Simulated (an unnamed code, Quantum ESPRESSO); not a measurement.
# Complex bands of CsBr, caesium chloride type, lattice constant set to 4.443 Å, part 3 of 3

How good a tunnel barrier is CsBr, caesium chloride type, lattice constant set to 4.443 Å?

Quantum ESPRESSO 7.5; plane-wave DFT, LDA, GBRV ultrasoft pseudopotentials; cross-check by the unnamed code with PAW datasets.

So far. Step 2 (SCF with pw.x): The run needed 7 iterations to bring the estimated error under 1e-09 Ry.

The structure was built from a prototype and need not be the compound's stable phase.

### Step 4. Complex bands with pwcond.x, with epsproj = 0.01

Level of this step: complex band structure by pwcond; plane-wave DFT, LDA, GBRV ultrasoft pseudopotentials (Quantum ESPRESSO).

A sensitivity test on the input.

cbs.w.in

```
&inputcond
  outdir = './out'
  prefixl = 'scf'
  band_file = 'cbs.w'
  ikind = 0
  ewind = 4.0
  epsproj = 0.01
  nz1 = 7
  energy0 = 7.44
  denergy = -0.24
/
4
  0.00000000 0.00000000 1.00000000
  0.50000000 0.00000000 1.00000000
  0.50000000 0.50000000 1.00000000
  0.25000000 0.00000000 1.00000000
40
```

Launch:

```sh
> OMP_NUM_THREADS=1 mpirun -n 2 pwcond.x -in cbs.w.in > cbs.w.out
```

Numbers of over 12 decimals in the logs are rounded to 6 here.

The log of the run:

```text
[banner, memory and clock lines left out]
Program PWCOND v.7.5 starts
[citation notice left out]

[...]
./out/scf.save/

     IMPORTANT: XC functional enforced from input :
     Exchange-correlation= PZ
                           (   1   1   0   0   0   0   0)
     Any further DFT definition will be discarded
     Please, verify this is what you really want

     Check: negative core charge=   -0.000001
     Reading collected, re-writing distributed wavefunctions

===== INPUT FILE containing the left lead =====

     GEOMETRY:

     lattice parameter (alat)  =       8.3961  a.u.
     the volume                =     591.8689 (a.u.)^3
     the cross section         =      70.4937 (a.u.)^2
     l of the unit cell        =       1.0000 (alat)
     number of atoms/cell      =            2
     number of atomic types    =            2

     crystal axes: (cart. coord. in units of alat)
               a(1) = (  1.0000  0.0000  0.0000 )
               a(2) = (  0.0000  1.0000  0.0000 )
               a(3) = (  0.0000  0.0000  1.0000 )

   Cartesian axes

     site n.     atom                  positions (alat units)
          1        Cs     tau(  1)=(  0.0000  0.0000  1.0000  )
          2        Br     tau(  2)=(  0.5000  0.5000  0.5000  )

     nr1s                      =           36
     nr2s                      =           36
     nr3s                      =           36
     nr1sx                     =           36
     nr2sx                     =           36
     nr3sx                     =           36
     nr1                       =           40
     nr2                       =           40
     nr3                       =           40
     nr1x                      =           40
     nr2x                      =           40
     nr3x                      =           40

 _______________________________
  Radii of nonlocal spheres:

     type       ibeta     ang. mom.          radius (alat units)
       Cs         1         0                    0.2759
       Cs         2         0                    0.2759
       Cs         3         1                    0.2759
       Cs         4         1                    0.2759
       Cs         5         2                    0.2759
       Cs         6         2                    0.2759
       Br         1         0                    0.2396
       Br         2         0                    0.2396
       Br         3         1                    0.2396
       Br         4         1                    0.2396
       Br         5         2                    0.2396
       Br         6         2                    0.2396
----- General information -----

----- Complex band structure calculation -----

     nrx                       =           36
     nry                       =           36
     nz1                       =            7

     energy0               =         7.4E+00
     denergy               =        -2.4E-01
     nenergy               =         40
     ecut2d                =         4.0E+01
     ewind                 =         4.0E+00
     epsproj               =         1.0E-02

     number of k_|| points=    4
                       cryst. coord.
        k(    1) = (   0.0000000   0.0000000), wk =   0.2500000
        k(    2) = (   0.5000000   0.0000000), wk =   0.2500000
        k(    3) = (   0.5000000   0.5000000), wk =   0.2500000
        k(    4) = (   0.2500000   0.0000000), wk =   0.2500000
----- Information about left lead -----

     nocros                   =           18
     noins                    =           18
     norb                     =           54
     norbf                    =           54
     nrz                      =           36

      iorb      type   ibeta   ang. mom.   m       position (alat)
        1        1       1        0        1   taunew(   1)=(  0.0000  0.0000  0.0000)
        2        1       2        0        1   taunew(   2)=(  0.0000  0.0000  0.0000)
[...]
54        1       6        2        5   taunew(  54)=(  0.0000  0.0000  1.0000)
    k slab    z(k)  z(k+1)     crossing(iorb=1,norb)
    1   0.0000 0.0278 0.0278   111111111111111111000000000000000000000000000000000000
    2   0.0278 0.0556 0.0278   111111111111111111000000000000000000000000000000000000
[...]
36   0.9722 1.0000 0.0278   000000000000000000000000000000000000111111111111111111
 ngper, shell number =          221          32
 ngper, n2d =          221          61
---  E-Ef =    7.4400000  k =    0.0000000   0.0000000
---  ie =          1  ik =          1
 Nchannels of the left tip =            0
 Right moving states:
   k1(2pi/a)   k2(2pi/a)   E-Ef (eV)
 Left moving states:
   k1(2pi/a)   k2(2pi/a)   E-Ef (eV)

---  E-Ef =    7.2000000  k =    0.0000000   0.0000000
---  ie =          2  ik =          1
 Nchannels of the left tip =            0
 Right moving states:
   k1(2pi/a)   k2(2pi/a)   E-Ef (eV)
 Left moving states:
   k1(2pi/a)   k2(2pi/a)   E-Ef (eV)
[... further energies and points left out ...]
---  E-Ef =   -1.6800000  k =    0.2500000   0.0000000
---  ie =         39  ik =          4
 Nchannels of the left tip =            0
 Right moving states:
   k1(2pi/a)   k2(2pi/a)   E-Ef (eV)
 Left moving states:
   k1(2pi/a)   k2(2pi/a)   E-Ef (eV)

---  E-Ef =   -1.9200000  k =    0.2500000   0.0000000
---  ie =         40  ik =          4
 Nchannels of the left tip =            0
 Right moving states:
   k1(2pi/a)   k2(2pi/a)   E-Ef (eV)
 Left moving states:
   k1(2pi/a)   k2(2pi/a)   E-Ef (eV)

[...]
```

The changed values were drawn from a wide range, not chosen for quality; the comparison shows what they did here together.

Beside the run it was changed from:

```csv
quantity,this run,unchanged run,difference
peak of the smallest κ at the zone centre (Å⁻¹),0.294,0.295,-0.0010
"peak of the smallest κ at (1/2, 0) (Å⁻¹)",0.508,0.508,0
"peak of the smallest κ at (1/2, 1/2) (Å⁻¹)",0.356,0.356,0
```

The physical values in this table move by up to 0.34 %.

### Step 5. Cross-check with the unnamed code

As a check, the same structure is run in the unnamed code.

Level of this step: plane-wave DFT, LDA, unnamed-code PAW (unnamed code).

input.yaml

```yaml
crystal:
  lattice:
    - [4.443, 0.0, 0.0]
    - [0.0, 4.443, 0.0]
    - [0.0, 0.0, 4.443]
  atoms:
    - { symbol: Cs, position: [0.0, 0.0, 0.0] }
    - { symbol: Br, position: [0.5, 0.5, 0.5] }
kpoints:
  mp_grid: { grid: [6, 6, 6] }
hamiltonian:
  xc: lda
scf:
  occupations: { method: fixed }
  convergence: { dr2_threshold: 1.0e-09 }
output:
  transmission:
    leads: [[0, 0]]
    kpoints: [[0, 0], [0.5, 0], [0.5, 0.5], [0.25, 0]]
    e_range: [-1.92, 7.44]
    de: 0.24
```

Launch:

```sh
> dft run input.yaml --threads 2 --pin off --max-ram 4096MiB --backend cpu --events-out ev --progress --plain --runs-dir out
```

The log of the run:

```text
Engine: dft, x86_64-unknown-linux-gnu
Pseudopotentials: kind: paw
Pseudopotential: Cs, paw, valence charge 9, recommended cutoff 420 eV (normal), Cs.paw
Pseudopotential: Br, paw, valence charge 7, recommended cutoff 420 eV (normal), Br.paw
Functional definition: SPW92
  exchange = slater_x
  correlation = pw_c
Crystal: 2 atoms, lattice volume = 87.706 Å³
Basis set: ecut = 420 eV, 1743 PW (Γ)
Bands: 12, of which v1, the nominal top of the filled ones, is band 8 counted from 1 (7 counted from 0)
Symmetry: 48 space group operations
Space group: Pm-3m (ITA 221), of the structure as read, at distance tolerance 4.4e-5 Å
k-points: 20 of 216
Non-local potential: Cs, projectors of the file, l = 0: 3, l = 1: 2, l = 2: 2, l = 3: 2
Non-local potential: Br, projectors of the file, l = 0: 2, l = 1: 2, l = 2: 2
PAW form: soft (Blöchl's): semilocal exchange-correlation on the pseudo side does not see the compensation charge
PAW frozen core: Cs, regenerated for the run's functional, and the local potential with it (the file was generated under x = pbe(κ = 0.804, μ = 0.219515), c = pbe(β = 0.066725))
PAW frozen core: Br, regenerated for the run's functional, and the local potential with it (the file was generated under x = pbe(κ = 0.804, μ = 0.219515), c = pbe(β = 0.066725))
PAW one-centre angular grid: Cs, 194 points (default); XC on 64 Gauss nodes
PAW one-centre angular grid: Br, 110 points (default); XC on 64 Gauss nodes
Initial density: superposition of atomic densities (neutral atoms: chi_scale 0, normalization atom), corrected by the library's trained network
Initial wavefunctions: pseudopotential atomic-orbital guess
Functional: x = slater, c = lda
SCF iter   1: F=—  HF=-8202.217195 eV  |F-HF|=—  |Δ(HF+E_count)|=         —  Δρ=3.57e-3  dr2=9.29e-3  ethr=1.77e-3  ⟨swp⟩=6.3  Hψ=1378  notcnv=0  defer=35
preconditioner: auto → Resta (q_TF=auto, 2.055 Å⁻¹)  ε∞=2.7  [insulator: Δε(μ)=3.685 eV  Ē_g=11.294 eV  n_scr=18 (ndim 8)  ℏωp=14.8 eV  f_vac=0.000  ε∞_Penn≈2.7]
SCF iter   2: F=—  HF=-8202.215808 eV  |F-HF|=—  |Δ(HF+E_count)|=   1.39e-3  Δρ=1.99e-3  dr2=2.87e-3  ethr=5.80e-5  ⟨swp⟩=2.1  Hψ=477  notcnv=0  defer=36
SCF iter   3: F=—  HF=-8202.215367 eV  |F-HF|=—  |Δ(HF+E_count)|=   4.41e-4  Δρ=1.73e-4  dr2=2.71e-5  ethr=1.80e-5  ⟨swp⟩=2.9  Hψ=392  notcnv=0  defer=36
SCF iter   4: F=—  HF=-8202.215374 eV  |F-HF|=—  |Δ(HF+E_count)|=   7.36e-6  Δρ=4.07e-5  dr2=1.94e-6  ethr=1.70e-7  ⟨swp⟩=2.7  Hψ=408  notcnv=0  defer=21
SCF iter   5: F=—  HF=-8202.215373 eV  |F-HF|=—  |Δ(HF+E_count)|=   1.63e-6  Δρ=1.11e-5  dr2=1.21e-7  ethr=1.21e-8  ⟨swp⟩=2.5  Hψ=390  notcnv=0  defer=3
SCF iter   6: F=—  HF=-8202.215373 eV  |F-HF|=—  |Δ(HF+E_count)|=   2.54e-8  Δρ=2.13e-6  dr2=6.68e-9  ethr=7.59e-10  ⟨swp⟩=2.0  Hψ=380  notcnv=0  defer=3
SCF iter   7: F=-8202.215373 eV  HF=-8202.215373 eV  |F-HF|=3.82e-11  |Δ(HF+E_count)|=   1.72e-9  Δρ=5.47e-7  dr2=4.06e-10  ethr=6.25e-12  ⟨swp⟩=5.5  Hψ=1108  notcnv=0
SCF 1 converged in 7 iterations: F = -8202.215373 eV  dr2 = 4.06e-10
  greatest PAW one-centre occupation: 0.928 electrons in one spin orbital (limit 2), on the Cs atom at site 0 (counted from 0), in its partial waves of l = 0
transmission: 7 of 28 steps passed
transmission: 14 of 28 steps passed
transmission: 21 of 28 steps passed
transmission: 28 of 28 steps passed
SCF converged after 7 iterations
Free energy (F): -8202.215373 eV
Harris-Foulkes:  -8202.215373 eV  (|F-HF|=3.82e-11)
Internal energy: -8202.215373 eV  (E = F + TS)
E sigma→0 (E₀):  -8202.215373 eV
Fermi energy:    1.967854 eV
--- Per-component energies (eV) ---
  E_band       = -75.852995
  E_kinetic    = 275.760173
  E_local      = -457.942927  (includes V_loc(G=0)·N_el)
  E_nonlocal   = 104.061340
  E_hartree    = 134.650386
  E_xc         = -434.225850
  E_vxc        = -231.746817  (∫ρ·V_xc dr)
  E_paw        = -7063.540809  (= ΣΔE_a)
  E_vpaw       = -35.285583  (= ΣTr[D̂ρ^β])
  E_aug_tail   = -0.000002  (compensation charges beyond the density's cutoff)
  E_ewald      = -761.454751
  E_core_change = 0.477068  (= ΣΔE_core)
  E_smearing   = -0.000000  (= −TS)
  E_closure    = 0.000000  (closes the sum)
  Σ components = -8202.215373   (vs F -8202.215373, Δ=0.00e0)
--- Band table (eV; the first three rows and the last of 20) ---
  k-point 0: bands = [... 4 lower, -4.5470, 1.9368, 1.9368, 1.9368, 5.7069, 6.7348, 6.7348, 10.6802]
  k-point 1: bands = [... 4 lower, -4.5287, 1.5727, 1.9032, 1.9032, 6.3092, 6.8947, 7.2526, 10.5011]
  k-point 2: bands = [... 4 lower, -4.4914, 1.0098, 1.8335, 1.8335, 7.3156, 7.5761, 8.3755, 10.3251]
  k-point 19: bands = [... 4 lower, -4.8724, 0.9688, 0.9688, 0.9688, 9.6536, 9.6536, 9.6536, 10.3187]
--- Transmission ---
  basis      : 177 plane waves across, 7 finite elements along
  points     : 4, as listed
  energies   : 40 from -1.920000 to 7.440000 eV about the Fermi level, 0.240000 eV apart; the leads are filled to 1.869541 eV, and channels, transmission and decay are at 1.920000 eV
  crystal 0  : Cs1Br1, at the sites [0, 0], period 4.4430 Å: whole cells are its period
    offset         : up to 0.0000 Å between an atom of the period and one for which it stands
    channels       : 0.000000e0 a spin
    conductance    : none, the energies end too early or step too widely for 300 K: set another output.transmission.e_range or a lower de, or, where they end at an eighth of basis.ecutwfc, a higher one
    slowest decay  : 0.2925 /Å at (0.0000, 0.0000)
```

The job ended after 24 s (2 threads; peak memory 0.52 GiB; 32 s of CPU time).

This step gave:

* free energy: -8202.2154 eV
* gap by band count: 3.739 eV
* symmetry operations: 48
* slowest decay at the grid energy nearest mid-gap: 0.2925 Å⁻¹
* peak of the smallest κ at the zone centre: 0.2947 Å⁻¹
* peak of the smallest κ at (1/2, 0): 0.5084 Å⁻¹
* peak of the smallest κ at (1/2, 1/2): 0.3555 Å⁻¹
* peak of the smallest κ at (1/4, 0): 0.4245 Å⁻¹
* valence top, on the run's zero: 1.968 eV

K across = (0, 0) in the cell's reciprocal vectors; values within 0.0025 1/Å of each other count once, columns are sorted by size at each energy, a dash where no further value was kept. The Im kz of the slowest decaying states by energy, zero at the highest filled level of the SCF mesh:

```csv
energy (eV),decay 1 (Å⁻¹),decay 2 (Å⁻¹),decay 3 (Å⁻¹)
-1.92,0.387,0.634,0.816
-1.68,0.322,0.630,0.791
-1.20,0.0424,0.619,0.725
-0.96,0.612,0.677,1.28
-0.72,0.605,0.613,1.25
-0.24,0.288,0.588,1.18
0.00,0.0615,0.211,0.579
0.24,0.170,0.544,0.568
0.72,0.252,0.545,0.884
0.96,0.272,0.533,0.899
1.20,0.285,0.519,0.907
1.68,0.295,0.490,0.912
1.92,0.293,0.473,0.910
2.16,0.286,0.456,0.885
2.64,0.259,0.418,0.804
2.88,0.237,0.397,0.760
3.36,0.168,0.349,0.661
3.60,0.105,0.321,0.605
3.84,0.289,0.542,0.840
4.32,0.206,0.382,0.810
4.56,0.142,0.262,0.794
4.80,0.777,1.10,1.14
5.28,0.739,1.05,1.07
5.52,0.718,1.03,1.04
5.76,0.104,0.696,0.999
6.24,0.209,0.647,0.925
6.48,0.222,0.619,0.884
6.72,0.0668,0.223,0.589
7.20,0.143,0.196,0.520
7.44,0.168,0.174,0.478
```

K across = (0, 0) in the cell's reciprocal vectors. Re kz of states that move upwards against energy, zero at the highest filled level of the SCF mesh:

| energy (eV) | channel 1 (Å⁻¹) | channel 2 (Å⁻¹) | channel 3 (Å⁻¹) |
| --- | --- | --- | --- |
| -1.92 | - | - | - |
| -1.68 | - | - | - |
| -1.44 | - | - | - |
| -1.20 | - | - | - |
| -0.96 | -0.472 | - | - |
| -0.72 | -0.363 | - | - |
| -0.48 | -0.269 | - | - |
| -0.24 | -0.170 | - | - |
| 0.00 | - | - | - |
| 0.24 | - | - | - |
| 0.72 | - | - | - |
| 0.96 | - | - | - |
| 1.20 | - | - | - |
| 1.44 | - | - | - |
| 1.68 | - | - | - |
| 1.92 | - | - | - |
| 2.16 | - | - | - |
| 2.40 | - | - | - |
| 2.64 | - | - | - |
| 2.88 | - | - | - |
| 3.12 | - | - | - |
| 3.36 | - | - | - |
| 3.60 | - | - | - |
| 3.84 | 0.0917 | - | - |
| 4.08 | 0.173 | - | - |
| 4.32 | 0.231 | - | - |
| 4.56 | 0.281 | - | - |
| 4.80 | 0.0576 | 0.106 | 0.327 |
| 5.28 | 0.235 | 0.413 | 0.438 |
| 5.52 | 0.289 | 0.456 | 0.560 |
| 5.76 | 0.339 | 0.499 | - |
| 6.00 | 0.387 | 0.544 | - |
| 6.24 | 0.435 | 0.595 | - |
| 6.48 | 0.488 | 0.665 | - |
| 6.72 | 0.556 | - | - |
| 6.96 | - | - | - |
| 7.20 | - | - | - |
| 7.44 | - | - | - |

K across = (1/2, 0) in the cell's reciprocal vectors; values within 0.0025 1/Å of each other count once, columns are sorted by size at each energy, a dash where no further value was kept. The Im kz of the slowest decaying states by energy, zero at the highest filled level of the SCF mesh:

```
energy (eV)  decay 1 (Å⁻¹)  decay 2 (Å⁻¹)  decay 3 (Å⁻¹)
      -1.92          0.394          0.755          0.985
      -1.44          0.258          0.693          0.882
      -0.96          0.488          0.716          0.747
      -0.48          0.166          0.529          0.754
      -0.24          0.281          0.302          0.758
       0.00        0.00853          0.243          0.377
       0.24          0.342          0.427          0.753
       0.72          0.433          0.488          0.595
       1.20          0.476          0.518          0.659
       1.68          0.498          0.527          0.635
       2.16          0.507          0.521          0.597
       2.64          0.502          0.508          0.557
       2.88          0.487          0.506          0.537
       3.36          0.447          0.494          0.496
       3.84          0.389          0.446          0.459
       4.32          0.303          0.374          0.391
       4.80          0.135          0.252          0.325
       5.28          0.234          0.405          0.510
       5.76         0.0602          0.366          0.443
       6.00          0.129          0.343          0.399
       6.48         0.0777          0.284          0.292
       6.96         0.0125          0.103          0.180
       7.44          0.132          0.323          0.881
```

K across = (1/2, 1/2) in the cell's reciprocal vectors; values within 0.0025 1/Å of each other count once, columns are sorted by size at each energy, a dash where no further value was kept. Table of Im kz of the slowest decaying states by energy, zero at the highest filled level of the SCF mesh:

| energy (eV) | decay 1 (Å⁻¹) | decay 2 (Å⁻¹) | decay 3 (Å⁻¹) |
| --- | --- | --- | --- |
| -1.92 | 0.450 | 0.534 | 0.619 |
| -1.44 | 0.321 | 0.405 | 0.612 |
| -0.96 | 0.603 | 1.43 | - |
| -0.48 | 0.195 | 0.590 | 1.38 |
| -0.24 | 0.350 | 0.583 | 1.36 |
| 0.00 | 0.0044 | 0.434 | 0.574 |
| 0.24 | 0.181 | 0.493 | 0.565 |
| 0.72 | 0.281 | 0.545 | 0.575 |
| 1.20 | 0.326 | 0.521 | 0.632 |
| 1.68 | 0.348 | 0.494 | 0.677 |
| 2.16 | 0.356 | 0.462 | 0.717 |
| 2.64 | 0.351 | 0.426 | 0.764 |
| 2.88 | 0.345 | 0.406 | 0.807 |
| 3.36 | 0.325 | 0.359 | 0.826 |
| 3.84 | 0.293 | 0.302 | 0.793 |
| 4.32 | 0.227 | 0.246 | 0.754 |
| 4.80 | 0.0967 | 0.170 | 0.709 |
| 5.28 | 0.657 | 1.34 | 1.49 |
| 5.76 | 0.594 | 1.29 | 1.29 |
| 6.00 | 0.557 | 1.26 | 1.27 |
| 6.48 | 0.461 | 1.20 | 1.21 |
| 6.96 | 0.0275 | 0.394 | 1.13 |
| 7.44 | 0.470 | 1.07 | 1.10 |

K across = (1/4, 0) in the cell's reciprocal vectors; values within 0.0025 1/Å of each other count once, columns are sorted by size at each energy, a dash where no further value was kept. Im kz of the slowest decaying states against energy, zero at the highest filled level of the SCF mesh:

```
energy (eV)  decay 1 (Å⁻¹)  decay 2 (Å⁻¹)  decay 3 (Å⁻¹)
      -1.92          0.545          0.668          0.922
      -1.68          0.526          0.571          0.693
      -1.44          0.475          0.498          0.701
      -1.20          0.367          0.458          0.692
      -0.96          0.198          0.389          0.671
      -0.72          0.168          0.635          0.813
      -0.48          0.215          0.558          0.768
      -0.24          0.503          0.669          0.684
       0.00          0.160          0.585          0.610
       0.24          0.268          0.633          0.740
       0.72          0.359          0.688          0.719
       0.96          0.383          0.686          0.702
       1.20          0.401          0.657          0.711
       1.44          0.412          0.630          0.714
       1.68          0.420          0.606          0.714
       1.92          0.424          0.582          0.710
       2.16          0.424          0.560          0.703
       2.40          0.423          0.537          0.694
       2.64          0.418          0.514          0.683
       2.88          0.411          0.491          0.670
       3.12          0.401          0.466          0.654
       3.36          0.388          0.440          0.636
       3.60          0.372          0.413          0.616
       3.84          0.352          0.383          0.594
       4.08          0.326          0.349          0.568
       4.32          0.294          0.309          0.539
       4.56          0.249          0.260          0.506
       4.80          0.168          0.200          0.465
       5.28          0.353          0.471          0.599
       5.52          0.126          0.337          0.350
       5.76          0.139          0.162          0.379
       6.00          0.199          0.387          0.504
       6.24          0.263          0.382          0.466
       6.48          0.289          0.372          0.422
       6.72          0.294          0.359          0.371
       6.96          0.280          0.310          0.342
       7.20          0.226          0.321           1.15
       7.44         0.0739          0.156          0.285
```

### Step 6. A check by hand

T falls as exp(−2κd). With κ = 0.293 1/Å, 10 Å of barrier pass exp(−2 × 0.293 × 10) = 0.0028 of that channel, interfaces aside.

### Step 7. What came out

```json
{
 "gap on the SCF mesh": "3.74 eV",
 "smallest κ at mid-gap among the four k points, at the zone centre": "0.293 Å⁻¹",
 "peak of the smallest κ in the stop band at the zone centre": "0.295 Å⁻¹",
 "peak of the smallest κ in the stop band at (1/2, 0)": "0.508 Å⁻¹",
 "peak of the smallest κ in the stop band at (1/2, 1/2)": "0.356 Å⁻¹",
 "peak of the smallest κ in the stop band at (1/4, 0)": "0.424 Å⁻¹",
 "energy of the peak at the zone centre, over the highest filled level": "1.68 eV",
 "peak at the zone centre by the unnamed code": "0.295 Å⁻¹"
}
```

With a gap of 3.74 eV on the mesh, the smallest κ at mid-gap among the four k points, at the zone centre is 0.293 Å⁻¹ (LDA, GBRV ultrasoft). For a barrier with the Fermi level at mid-gap the slowest state found, at the zone centre, loses a factor of ten in probability every 3.9 Å or so. Stop bands away from the zone centre are mostly wider than the gap, so their peaks can lie above the conduction bottom. At the zone centre pwcond's peak is 0.295 and the unnamed code's 0.295 1/Å, 0 % apart. A semilocal gap is too small, often by a third to a half and by more in narrow-gap crystals, so real barriers decay faster. Spin-orbit coupling is left out; depending on the atoms that carry the levels of interest, it can split and shift them by tens to hundreds of meV.

[Logs are printed without paths, hosts, clocks, repeated set-up lines and the standing remarks that a program may print on its own settings, such as how far it seeks lower states.]

[Hosts, paths, dates, database ids (printed as entryN), source tags and the programs' standing remarks are cut or masked in the printed files.]

[Maps of the electrostatic potential energy from the unnamed code leave out the sawtooth potential of an applied field or a dipole correction, so their vacuum need not be flat; planar profiles and work functions include it.]
